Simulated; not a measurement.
# Dielectric response of Na2S (110) films, part 2 of 3

Wanted: ε of antifluorite Na2S (110) by finite fields on slabs, and the band edges against the vacuum where run.

Plane-wave DFT, PBE, built-in PAW (the session's first sound run).

So far, gap on the k-mesh (eV): step 2 (relaxing the slab, 12 atoms, units 4) 2.27; step 7 (field on, atoms free, 12 atoms, field -0.05 V/Å) 2.25; step 9 (relaxation, 18 atoms, units 6) 2.24; step 10 (single point, 18 atoms, units 6, field 0.1 V/Å) 2.03; step 11 (single point, 18 atoms, units 6, field -0.1 V/Å) 2.03.

### Step 13. Relaxing the slab, 27 atoms, units 9

This step: plane-wave DFT, PBE, built-in PAW.

System of this step: Na2S (110), 9 units. The cell holds 27 atoms: 9 S and 18 Na. Cell: a = 4.624 Å, b = 6.540 Å, c = 36.498 Å, α = 90.0°, β = 90.0°, γ = 90.0°. It derives from Na2S (antifluorite Na2S). Vacuum lies along c.

Contents of input.yaml:

```yaml
crystal:
  lattice:
    - [4.62447835, 0.0, 0.0]
    - [0.0, 6.54, 0.0]
    - [0.0, 0.0, 36.4979133958]
  atoms:
    - { symbol: S, position: [0.5, 0.5, 0.2465894393] }
    - { symbol: Na, position: [0.0, 0.75, 0.2465894393] }
    - { symbol: Na, position: [0.0, 0.25, 0.2465894393] }
    - { symbol: S, position: [0.0, 0.0, 0.3099420795] }
    - { symbol: Na, position: [0.5, 0.25, 0.3099420795] }
    - { symbol: Na, position: [0.5, 0.75, 0.3099420795] }
    - { symbol: S, position: [0.5, 0.5, 0.3732947197] }
    - { symbol: Na, position: [0.0, 0.75, 0.3732947197] }
[... 15 atom lines left out ...]
    - { symbol: Na, position: [0.5, 0.75, 0.6900579205] }
    - { symbol: S, position: [0.5, 0.5, 0.7534105607] }
    - { symbol: Na, position: [0.0, 0.75, 0.7534105607] }
    - { symbol: Na, position: [0.0, 0.25, 0.7534105607] }
kpoints:
  mp_grid: { grid: [6, 4, 1] }
hamiltonian:
  xc: pbe
scf:
  occupations: { method: fixed }
  convergence: { dr2_threshold: 1.0e-09 }
efield:
  axis: 3
  dipole_correction: true
  ramp_position: 0.97
  ramp_width: 0.06
relax:
  f_tol: 0.003
  max_steps: 100
output:
  eigenvalues: true
  dos: { projected: true, e_range: [-7, 7] }
  write_potential: true
  write_density: true
  volumetric_format: npy
checkpoint:
  write: rel9.run
  compress: false
  write_wavefunctions: false
```

On the command line:

```sh
$ dft run input.yaml --threads 4 --pin off --max-ram 8192MiB --backend cpu --events-out ev --progress --plain --runs-dir out
```

Elapsed: 4.7 min, on 4 threads of Arm Neoverse V1, shared host; peak memory 3.6 GiB; 18 min of CPU time.

The steps of the relaxation:

| step | energy less that of the first step (eV) | largest force component (eV/Å) |
| --- | --- | --- |
| 1 | 0.0000 | 0.5056 |
| 2 | -0.1726 | 0.0788 |
| 3 | -0.1786 | 0.0205 |
| 4 | -0.1788 | 0.0049 |
| 5 | -0.1789 | 0.0012 |

Forces are held to the 4 operations that the run works with; a distortion that breaks them can't arise in this run.

The atoms that moved most (Å):

| atom | dx | dy | dz | length |
| --- | --- | --- | --- | --- |
| Na3 | 0.000 | 0.139 | 0.010 | 0.139 |
| Na2 | 0.000 | -0.139 | 0.010 | 0.139 |
| Na27 | 0.000 | 0.139 | -0.010 | 0.139 |
| Na26 | 0.000 | -0.139 | -0.010 | 0.139 |
| S22 | 0.000 | 0.000 | 0.104 | 0.104 |
| S4 | 0.000 | 0.000 | -0.104 | 0.104 |
| Na8 | 0.000 | 0.000 | -0.039 | 0.039 |
| Na9 | 0.000 | 0.000 | -0.039 | 0.039 |

Running mean over 2.312 Å of the planar mean; the ramp of the sawtooth is left out. Electron's electrostatic potential energy less the highest filled level against z:

z (Å), electron's electrostatic potential energy less the highest filled level (eV) and a bar from the least value:
```
        4       4.57 ##############################
        5       4.57 ##############################
        6       4.54 ##############################
        7       4.19 ############################
        8       1.25 ###########
        9      -0.49 #
       10      -0.67 
       11      -0.43 #
       12      -0.37 ##
       13      -0.45 #
       14      -0.48 #
       15      -0.41 #
       16      -0.45 #
       17      -0.41 ##
       18      -0.47 #
       19      -0.43 #
       20      -0.44 #
       21      -0.44 #
       22      -0.43 #
       23      -0.50 #
       24      -0.39 ##
       25      -0.41 ##
       26      -0.59 
       27      -0.57 #
       28      -0.16 ###
       29       3.23 ######################
       30       4.46 #############################
       31       4.56 ##############################
       32       4.57 ##############################
       33       4.57 ##############################
```

The relaxation took 5 steps and lowered the energy by 0.18 eV; the largest force on the free atoms ends at 0.0012 eV/Å.

The gap is 2.23 eV, with the valence edge 4.57 eV and the conduction edge 2.34 eV under the upper vacuum level.

### Step 14. Single point, 27 atoms, units 9, field 0.1 V/Å

Contents of input.yaml:

```yaml
crystal:
  lattice:
    - [4.62447835, 0.0, 0.0]
    - [0.0, 6.54, 0.0]
    - [0.0, 0.0, 36.4979133958]
  atoms:
    - { symbol: S, position: [0.5, 0.5, 0.247332147] }
    - { symbol: Na, position: [0.0, 0.7287608664, 0.2468681601] }
    - { symbol: Na, position: [0.0, 0.2712391336, 0.2468681601] }
    - { symbol: S, position: [0.0, 0.0, 0.3070799273] }
    - { symbol: Na, position: [0.5, 0.2513063917, 0.3089286944] }
    - { symbol: Na, position: [0.5, 0.7486936083, 0.3089286944] }
    - { symbol: S, position: [0.5, 0.5, 0.3729832939] }
    - { symbol: Na, position: [0.0, 0.7500144421, 0.3722206074] }
[... 15 atom lines left out ...]
    - { symbol: Na, position: [0.5, 0.7486936067, 0.6910713082] }
    - { symbol: S, position: [0.5, 0.5, 0.7526678572] }
    - { symbol: Na, position: [0.0, 0.7287608671, 0.7531318431] }
    - { symbol: Na, position: [0.0, 0.2712391329, 0.7531318431] }
kpoints:
  mp_grid: { grid: [6, 4, 1] }
hamiltonian:
  xc: pbe
scf:
  occupations: { method: fixed }
  convergence: { dr2_threshold: 1.0e-10 }
efield:
  axis: 3
  dipole_correction: true
  ramp_position: 0.9586
  ramp_width: 0.0828
  amplitude: 0.1
output:
  write_potential: true
  write_density: true
  volumetric_format: npy
```

It took 77 s on 4 threads; peak memory 3.7 GiB; 5.1 min of CPU time.

The dipole is 0.263 e·Å, and the gap on the mesh 1.835 eV.

### Step 15. Atoms held, 27 atoms, units 9, field -0.1 V/Å

input.yaml, as its differences from that of step 14:

```diff
@@ -45,3 +45,3 @@
   ramp_width: 0.0828
-  amplitude: 0.1
+  amplitude: -0.1
 output:
```

The job ended after 78 s (4 threads; peak memory 3.8 GiB; 5.1 min of CPU time).

The dipole is -0.263 e·Å, and the gap on the mesh 1.835 eV.

### Step 16. Response with the atoms held, 27 atoms, units 9

This step: plane-wave DFT, PBE, built-in PAW; response to a field along the normal, atoms held.

Local field over the applied field, running mean. From the potentials at -0.1 and 0.1 V/Å; running mean over 2.312 Å, taken twice. Table of local field over applied field by z:

| z (Å) | local field over applied field |
| --- | --- |
| 5 | 0.982 |
| 6 | 0.918 |
| 7 | 0.753 |
| 8 | 0.505 |
| 9 | 0.302 |
| 10 | 0.232 |
| 11 | 0.258 |
| 12 | 0.290 |
| 13 | 0.293 |
| 14 | 0.284 |
| 15 | 0.281 |
| 16 | 0.284 |
| 17 | 0.287 |
| 18 | 0.287 |
| 19 | 0.287 |
| 20 | 0.286 |
| 21 | 0.282 |
| 22 | 0.281 |
| 23 | 0.289 |
| 24 | 0.295 |
| 25 | 0.276 |
| 26 | 0.239 |
| 27 | 0.249 |
| 28 | 0.389 |
| 29 | 0.634 |
| 30 | 0.850 |
| 31 | 0.960 |
| 32 | 0.992 |

The induced dipole is that of a conductor 15.74 Å thick.

### Step 17. Relaxing in the field, 27 atoms, units 9, field 0.05 V/Å

This step: plane-wave DFT, PBE, built-in PAW.

The same pair of relaxations in the field for this thickness.

input.yaml, as its differences from that of step 15:

```diff
@@ -45,3 +45,6 @@
   ramp_width: 0.0828
-  amplitude: -0.1
+  amplitude: 0.05
+relax:
+  f_tol: 0.0006
+  max_steps: 70
 output:
```

Run time: 2.3 min. Hardware: 4 threads; peak memory 3.3 GiB; 9.1 min of CPU time.

Relaxation path:

| step | energy less that of the first step (eV) | largest force component (eV/Å) |
| --- | --- | --- |
| 1 | 0.0000 | 0.0295 |
| 2 | -0.0007 | 0.0053 |
| 3 | -0.0007 | 0.0004 |

Forces are held to the 4 operations that the run works with; a distortion that breaks them can't arise in this run.

The relaxed structure:

```xyz
27
Lattice="4.6245 0.0000 0.0000 0.0000 6.5400 0.0000 0.0000 0.0000 36.4979" Properties=species:S:1:pos:R:3
S     2.3122    3.2700    9.0201
Na    0.0000    4.7660    9.0135
Na    0.0000    1.7740    9.0135
S     0.0000    0.0000   11.2048
Na    2.3122    1.6438   11.2749
Na    2.3122    4.8962   11.2749
S     2.3122    3.2700   13.6086
Na    0.0000    4.9052   13.5867
Na    0.0000    1.6348   13.5867
S     0.0000    0.0000   15.9098
Na    2.3122    1.6387   15.9247
Na    2.3122    4.9013   15.9247
S     2.3122    3.2700   18.2453
Na    0.0000    4.9075   18.2507
Na    0.0000    1.6325   18.2507
S     0.0000    0.0000   20.5816
Na    2.3122    1.6387   20.5759
Na    2.3122    4.9013   20.5759
S     2.3122    3.2700   22.8814
Na    0.0000    4.9051   22.9152
Na    0.0000    1.6349   22.9152
S     0.0000    0.0000   25.2881
Na    2.3122    1.6433   25.2241
Na    2.3122    4.8967   25.2241
S     2.3122    3.2700   27.4661
Na    0.0000    4.7661   27.4923
Na    0.0000    1.7739   27.4923
```

The relaxation took 3 steps and lowered the energy by 7.3e-4 eV; the largest force on the free atoms ends at 3.8e-4 eV/Å.

The dipole is 0.161 e·Å, and the gap on the mesh 2.161 eV.

### Step 18. Relaxing in the field, 27 atoms, units 9, field -0.05 V/Å

input.yaml, as its differences from that of step 17:

```diff
@@ -45,3 +45,3 @@
   ramp_width: 0.0828
-  amplitude: 0.05
+  amplitude: -0.05
 relax:
```

Run time: 2.3 min. Hardware: 4 threads; peak memory 3.3 GiB.

Step by step:

| step | energy less that of the first step (eV) | largest force component (eV/Å) |
| --- | --- | --- |
| 1 | 0.0000 | 0.0295 |
| 2 | -0.0007 | 0.0053 |
| 3 | -0.0007 | 0.0004 |

The run keeps the 4 symmetry operations that it works with, so distortions that break them were not tested.

Final coordinates:

```xyz
27
Lattice="4.6245 0.0000 0.0000 0.0000 6.5400 0.0000 0.0000 0.0000 36.4979" Properties=species:S:1:pos:R:3
S     2.3122    3.2700    9.0318
Na    0.0000    4.7661    9.0056
Na    0.0000    1.7739    9.0056
S     0.0000    0.0000   11.2098
Na    2.3122    1.6433   11.2739
Na    2.3122    4.8967   11.2739
S     2.3122    3.2700   13.6165
Na    0.0000    4.9051   13.5827
Na    0.0000    1.6349   13.5827
S     0.0000    0.0000   15.9163
Na    2.3122    1.6387   15.9220
Na    2.3122    4.9013   15.9220
S     2.3122    3.2700   18.2527
Na    0.0000    4.9075   18.2472
Na    0.0000    1.6325   18.2472
S     0.0000    0.0000   20.5881
Na    2.3122    1.6387   20.5732
Na    2.3122    4.9013   20.5732
S     2.3122    3.2700   22.8893
Na    0.0000    4.9052   22.9112
Na    0.0000    1.6348   22.9112
S     0.0000    0.0000   25.2931
Na    2.3122    1.6438   25.2230
Na    2.3122    4.8962   25.2230
S     2.3122    3.2700   27.4778
Na    0.0000    4.7660   27.4844
Na    0.0000    1.7740   27.4844
```

The relaxation took 3 steps and lowered the energy by 7.3e-4 eV; the largest force on the free atoms ends at 3.8e-4 eV/Å.

The dipole is -0.161 e·Å, and the gap on the mesh 2.161 eV.

### Step 19. Response with the atoms relaxed, 27 atoms, units 9

This step: plane-wave DFT, PBE, built-in PAW; response to a field along the normal, atoms relaxed.

Numbers from this step:

| Property | Result |
| --- | --- |
| equivalent conductor thickness p/(ε₀AE) | 19.21 Å |
| inner field over outer field | 0.1367 |
| local ε in the middle | 7.316 |

Local field over the applied field, running mean. From the potentials at -0.05 and 0.05 V/Å; running mean over 2.312 Å, taken twice. Local field over applied field against z:

| z (Å) | local field over applied field |
| --- | --- |
| 5 | 0.982 |
| 6 | 0.893 |
| 7 | 0.671 |
| 8 | 0.327 |
| 9 | 0.0363 |
| 10 | 0.0605 |
| 11 | 0.176 |
| 12 | 0.173 |
| 13 | 0.140 |
| 14 | 0.122 |
| 15 | 0.134 |
| 16 | 0.155 |
| 17 | 0.144 |
| 18 | 0.132 |
| 19 | 0.140 |
| 20 | 0.145 |
| 21 | 0.147 |
| 22 | 0.127 |
| 23 | 0.110 |
| 24 | 0.167 |
| 25 | 0.209 |
| 26 | 0.108 |
| 27 | 0.0537 |
| 28 | 0.181 |
| 29 | 0.498 |
| 30 | 0.815 |
| 31 | 0.956 |
| 32 | 0.993 |

The induced dipole is that of a conductor 19.21 Å thick.

### Step 20. Electronic ε from the series

This step: plane-wave DFT, PBE, built-in PAW; permittivity from the thickness series, atoms held.

Each added layer adds t(1 − 1/ε) to the dipole term, so the slope against thickness gives ε without a choice of where the film ends.

Numbers from this step:

- slope: 0.7134
- intercept of the fit: 2.559 Å
- ε of the interior: 3.489

Table of equivalent conductor thickness by distance between the outer atoms:

| distance between the outer atoms (Å) | equivalent conductor thickness (Å) |
| --- | --- |
| 6.84 | 7.44 |
| 11.49 | 10.8 |
| 18.48 | 15.7 |

By hand, from the thinnest and the thickest film: slope = (15.740 − 7.437) / (18.478 − 6.840) = 0.713, so ε = 1/(1 − 0.713) = 3.49.

### Step 21. Static ε from the series

This step: plane-wave DFT, PBE, built-in PAW; permittivity from the thickness series, atoms relaxed.

The same fit for the relaxed films. The nearer its slope lies to 1, the more ε hangs on small errors.

This step gave:

* slope: 0.8651
* intercept of the fit: 3.225 Å
* ε of the interior: 7.410

Equivalent conductor thickness against distance between the outer atoms:

| distance between the outer atoms (Å) | equivalent conductor thickness (Å) |
| --- | --- |
| 6.84 | 9.14 |
| 18.48 | 19.2 |

By hand, from the thinnest and the thickest film: slope = (19.210 − 9.142) / (18.479 − 6.840) = 0.865, so ε = 1/(1 − 0.865) = 7.41. One nm of such a film has the capacitance of 3.9/7.41 = 0.53 nm of SiO₂ (its equivalent oxide thickness).

### Step 22. The bulk crystal

This step: plane-wave DFT, PBE, built-in PAW.

System of this step: antifluorite Na2S. The structure is cubic, space group Fm-3m (No. 225). Conventional cell: a = 6.540 Å, b = 6.540 Å, c = 6.540 Å, α = 90.00°, β = 90.00°, γ = 90.00°. Nearest to S lie 8 Na at 2.83 Å. Nearest to Na lie 4 S at 2.83 Å. Farther neighbours and most contacts between anions are not listed.

Band edges are better read in the bulk than in a thin slab, where confinement and surface states shift them. The bulk run gives them against its mean potential.

Contents of input.yaml:

```yaml
crystal:
  lattice:
    - [0.0, 3.27, 3.27]
    - [3.27, 0.0, 3.27]
    - [3.27, 3.27, 0.0]
  atoms:
    - { symbol: S, position: [0.0, 0.0, 0.0] }
    - { symbol: Na, position: [0.25, 0.25, 0.25] }
    - { symbol: Na, position: [0.75, 0.75, 0.75] }
kpoints:
  mp_grid: { grid: [8, 8, 8] }
  band_path: { path: [VBM, CBM], npoints: 1 }
hamiltonian:
  xc: pbe
scf:
  occupations: { method: fixed }
  convergence: { dr2_threshold: 1.0e-09 }
output:
  eigenvalues: true
checkpoint:
  write: bulk.run
  compress: false
  write_wavefunctions: false
```

Run time: 1.2 s. Hardware: 4 threads; peak memory 0.44 GiB.

Numbers from this step:

| Property | Result |
| --- | --- |
| gap on the k-mesh | 2.489 eV |
| gap along the path | 2.489 eV |
| smallest direct gap along the path | 2.489 eV |
| gap, the smaller of path and mesh | 2.489 eV |

The gap is 2.49 eV.

### Step 23. Band edges against the vacuum, levels PBE

This step: plane-wave DFT, PBE, built-in PAW; band edges against the vacuum, bulk levels by PBE.

System of this step: Na2S (110), 9 units. The cell holds 27 atoms: 9 S and 18 Na. Its edges and angles: a = 4.624 Å, b = 6.540 Å, c = 36.498 Å, α = 90.0°, β = 90.0°, γ = 90.0°. It derives from Na2S (antifluorite Na2S). Vacuum lies along c.

The averaged potential in the middle of the thickest slab ties the bulk's levels to the vacuum level.

Contents of align.yaml:

```yaml
surface:
  bulk: { run: bulk.run }
  slab: { run: rel9.run, axis: 3 }
  face: plus
  period: 2.31224
```

On the command line:

```sh
$ dft align-bands align.yaml -- --threads 4 --pin off
```

Run time: 0.06 s. Hardware: 4 threads.

Numbers from this step:

```yaml
ionisation_energy: 4.775 eV
electron_affinity: 2.286 eV
slab_level_shift: 0.2034 eV
```

Check by hand: ionisation energy less affinity, 4.78 − (2.29) = 2.49 eV, is the bulk gap at this level.

The program warns that the averaged potential varies by 0.07 eV in the slab's middle, which these edges carry as an error.

(Part 2 of 3 ends here.)

[Logs are printed without paths, hosts, clocks, repeated set-up lines and the standing remarks that a program may print on its own settings, such as how far it seeks lower states.]

[Hosts, paths, dates, database ids (printed as entryN), source tags and the programs' standing remarks are cut or masked in the printed files.]

[Maps of the electrostatic potential energy from the program leave out the sawtooth potential of an applied field or a dipole correction, so their vacuum need not be flat; planar profiles and work functions include it.]
